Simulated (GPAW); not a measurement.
# Mn pairs in Ge: coupling against concentration with U = 4 eV on Mn d

A nearest pair of Mn atoms sits in cells of Ge of growing size. How does dilution change its coupling?

Method: PBE with U = 4 eV on Mn d; plane waves with GPAW's PAW setups, scalar-relativistic, in GPAW 26.7.0.

## Step 1: Starting point

The structure is monoclinic, space group C2/m (No. 12). The conventional cell has a = 8.002 Å, b = 8.002 Å, c = 16.974 Å, α = 90.00°, β = 90.00°, γ = 90.00°. Nearest to Mn lie 3 Ge at 2.45 Å and 1 Mn at 2.45 Å. Ge has 3 Ge at 2.45 Å and 1 Mn at 2.45 Å nearest. Nearest to Ge lie 4 Ge at 2.45 Å. Ge has 4 Ge at 2.45 Å nearest. Nearest to Ge lie 4 Ge at 2.45 Å. Model cell: substitutional dopants on the host's lattice, its constants typed without a cited source, atoms not relaxed. Farther neighbours are not listed.

This is the first member shown.

## Step 2: The first member

This run shows input and output; the others differ as the table says.

The input, order1.py:

```python
import json
import numpy as np
from ase import Atoms
from ase.parallel import paropen, parprint
from gpaw import GPAW

atoms = Atoms(['Mn', 'Mn', 'Ge', 'Ge', 'Ge', 'Ge', 'Ge', 'Ge', 'Ge', 'Ge', 'Ge', 'Ge', 'Ge', 'Ge', 'Ge', 'Ge', 'Ge', 'Ge', 'Ge', 'Ge', 'Ge', 'Ge', 'Ge', 'Ge'],
    cell=[[16.974, 0.0, 0.0],
         [0.0, 5.658, 0.0],
         [0.0, 0.0, 5.658]],
    scaled_positions=[[0.0, 0.0, 0.0],
         [0.083333, 0.25, 0.25],
         [0.0, 0.5, 0.5],
         [0.083333, 0.75, 0.75],
         [0.166667, 0.0, 0.5],
         [0.25, 0.25, 0.75],
         [0.166667, 0.5, 0.0],
         [0.25, 0.75, 0.25],
         [0.333333, 0.0, 0.0],
         [0.416667, 0.25, 0.25],
         [0.333333, 0.5, 0.5],
         [0.416667, 0.75, 0.75],
         [0.5, 0.0, 0.5],
         [0.583333, 0.25, 0.75],
         [0.5, 0.5, 0.0],
         [0.583333, 0.75, 0.25],
         [0.666667, 0.0, 0.0],
         [0.75, 0.25, 0.25],
         [0.666667, 0.5, 0.5],
         [0.75, 0.75, 0.75],
         [0.833333, 0.0, 0.5],
         [0.916667, 0.25, 0.75],
         [0.833333, 0.5, 0.0],
         [0.916667, 0.75, 0.25]],
    pbc=True,
    magmoms=[4.5, 4.5, 0.0, 0.0, 0.0, 0.0, 0.0, 0.0, 0.0, 0.0, 0.0, 0.0, 0.0, 0.0, 0.0, 0.0, 0.0, 0.0, 0.0, 0.0, 0.0, 0.0, 0.0, 0.0])
atoms.calc = GPAW(mode={'name': 'pw', 'ecut': 450},
    xc='PBE',
    kpts={'size': (2, 5, 5), 'gamma': True},
    occupations={'name': 'fermi-dirac', 'width': 0.05},
    convergence={'density': 1e-05, 'energy': 1e-05},
    maxiter=200,
    mixer={'name': 'pulay', 'beta': 0.05, 'nmaxold': 6, 'weight': 50},
    setups={'Mn': ':d,4.0'},
    symmetry={'tolerance': 1e-4},
    txt='order1.txt')
e = atoms.get_potential_energy(force_consistent=True)
res = {'free_energy': e, 'energy_sigma0': atoms.get_potential_energy(), 'fermi_energy': atoms.calc.get_fermi_level()}
res['moments'] = atoms.get_magnetic_moments().tolist()
res['total'] = atoms.get_magnetic_moment()
parprint('site moments (muB):', np.round(res['moments'], 3))
parprint(f"total moment: {res['total']:.3f} muB")
parprint(f'free energy: {e:.6f} eV')
atoms.calc.write('order1.gpw')
with paropen('results.json', 'w') as f:
    json.dump(res, f)
```

On the command line:

```console
> OMP_NUM_THREADS=1 mpirun -n 4 gpaw python order1.py > order1.log
```

Numbers of over 12 decimals in the logs are rounded to 6 here.

The program printed:

```text
site moments (muB): [ 4.269e+00  4.269e+00 -4.400e-02 -4.400e-02 -5.100e-02 -1.000e-03
 -5.100e-02 -1.000e-03 -1.100e-02 -2.000e-03 -5.000e-03 -1.000e-03
 -3.000e-03 -3.000e-03 -3.000e-03 -3.000e-03 -2.000e-03 -1.100e-02
 -1.000e-03 -5.000e-03 -1.000e-03 -5.100e-02 -1.000e-03 -5.100e-02]
total moment: 8.460 muB
free energy: -111.682257 eV

--- order1.txt ---
Input parameters:
  mode=PW(ecut=450),
  convergence={'density': 1e-05, 'energy': 1e-05},
  kpts=MonkhorstPack(size=(2, 5, 5), gamma=True),
  maxiter=200,
  mixer=Pulay(name='pulay', nmaxold=6, beta=0.05, weight=50, sigma=0.015, g_ss=None),
  occupations=Occupations(name='fermi-dirac', width=0.05),
  setups={'Mn': ':d,4.0'},
  symmetry=Symmetry(tolerance=0.0001),
  xc=XC(name='PBE')

Diagonalizing LCAO Hamiltonian
Converting LCAO to pw mode
    .-----------------------------------------.
   /|                                         |
  / |  Ge            Ge            Ge         |
 *  |                                         |
 |  |       Ge            Ge            Ge    |
 | Ge           Ge             Ge             |
 |  |   Ge    Ge      Ge    Ge      Ge    Ge  |
 |  .-----------------------------------------.
 | / Mn   Ge       Ge  Ge        Ge  Ge      /
 |/                                         /
 Mn------------Ge------------Ge------------*

Atoms  # Å, Bohr magnetons
|    | symbol |         x |        y |        z |    initial magnetic moments |
|----|--------|-----------|----------|----------|-----------------------------|
|  0 |     Mn |  0.000000 | 0.000000 | 0.000000 | ( 0.0000,  0.0000,  4.5000) |
[...]
Zero:              0.295375
  External:          0.000000
  Xc:             -152.567339
  Entropy:          -0.035187
  Spinorbit:         0.000000
  ----------------------------
  Free energy:    -111.682257
  Extrapolated:   -111.664663

dipole moment: (-94.140788, -105.152593, -105.152593)  # |e|*Ang

Total magnetic moment: (0.000000, 0.000000, 8.459552)

Local magnetic moments
|        x |        y |         z |
|----------|----------|-----------|
| 0.000000 | 0.000000 |  4.269227 |  # Mn   0
| 0.000000 | 0.000000 |  4.269232 |  # Mn   1
| 0.000000 | 0.000000 | -0.043743 |  # Ge   2
| 0.000000 | 0.000000 | -0.043744 |  # Ge   3
| 0.000000 | 0.000000 | -0.051279 |  # Ge   4
[...]
| 0.000000 | 0.000000 | -0.000566 |  # Ge  20
| 0.000000 | 0.000000 | -0.051279 |  # Ge  21
| 0.000000 | 0.000000 | -0.000566 |  # Ge  22
| 0.000000 | 0.000000 | -0.051279 |  # Ge  23

Fermi level: 5.437
Eigenvalues  # (at kpt = [0.000, 0.000, 0.000])
| band index |      eig [eV] | occ [0-1] |      eig [eV] | occ [0-1] |
|------------|---------------|-----------|---------------|-----------|
|          0 |       -76.452 |     1.000 |       -71.727 |     1.000 |
|        ... |               |           |               |           |
|         50 |         2.976 |     1.000 |         4.631 |     1.000 |
|         51 |         3.018 |     1.000 |         5.118 |     0.998 |
|         52 |         3.307 |     1.000 |         5.304 |     0.935 |
|         53 |         3.391 |     1.000 |         5.521 |     0.157 |
[...]
|         63 |         6.459 |     0.000 |         6.958 |     0.000 |
|         64 |         6.492 |     0.000 |         7.097 |     0.000 |
|         65 |         6.518 |     0.000 |         7.182 |     0.000 |
|        ... |               |           |               |           |
|         80 |         8.592 |     0.000 |         9.094 |     0.000 |

No gap
No difference between direct/indirect transitions


[key lines of the parts left out:]
Converged in 30 steps
```

Elapsed: 9.2 min, on 4 MPI ranks of Arm Neoverse V1, shared host; peak memory 2 GiB.

After 30 cycles the largest moment stands at 4.27 μB.

## Step 3: The series

The mesh follows the cell. Each member is run with parallel and with opposed moments. For E = −J e1·e2 with unit vectors, counted once a pair, J = (E_opposed − E_parallel) / 2n, n being the images of the partner at that distance, since the cell repeats. Farther images are folded into J, and in so small a cell they can weigh as much as the nearest, so J is an effective number of this cell and no pair coupling.

```csv
share of the sites,"atoms, n",parallel (eV),opposed (eV),opposed less parallel (meV),J (meV),"mean moment, parallel (μB)","mean moment, opposed (μB)","net moment, parallel (μB a cell)"
0.083,"24, 1",-111.6823,-112.0957,-413.47,-206.74,4.27,4.20,8.46
0.125,"16, 1",-75.6566,-76.0791,-422.55,-211.28,4.27,4.19,8.49
0.250,"8, 1",-39.6704,-40.2321,-561.66,-280.83,4.29,4.20,8.81
```

```
share of the sites 0.125: J = -422.55 / (2 × 1) = -211.28 meV
```

## Step 4: Outcome

| Quantity | Value |
| --- | --- |
| strongest coupling | -280.83 meV at share of the sites 0.250 |
| parallel lower at | no member |
| opposed lower at | 0.083, 0.125, 0.250 |

What this shows: Opposed moments are lower wherever the coupling is resolved; it is strongest at share of the sites 0.250, -280.83 meV, and stands at -280.83 meV for the last member. Differences under about 1 meV are not resolved, and mesh and smearing were not tested in this series. The atoms were not relaxed, which can shift moments and couplings. The cells are small and neutral, with no compensating defects, so carriers and concentrations exceed those of most samples. Trends hold for the rows shown; the series may have further members. Spin–orbit coupling is left out.

[Logs and program files are shortened in this print: banners, set-up blocks, solver, clock and traceback lines can be left out without a mark of their own.]

[Logs are printed without paths, hosts, clocks, repeated set-up lines and the standing remarks that a program may print on its own settings, such as how far it seeks lower states.]

[Hosts, paths, dates, database ids (printed as entryN), source tags and the programs' standing remarks are cut or masked in the printed files.]

[Where a cell is said to come from a database of computed structures, the database is the Materials Project.]
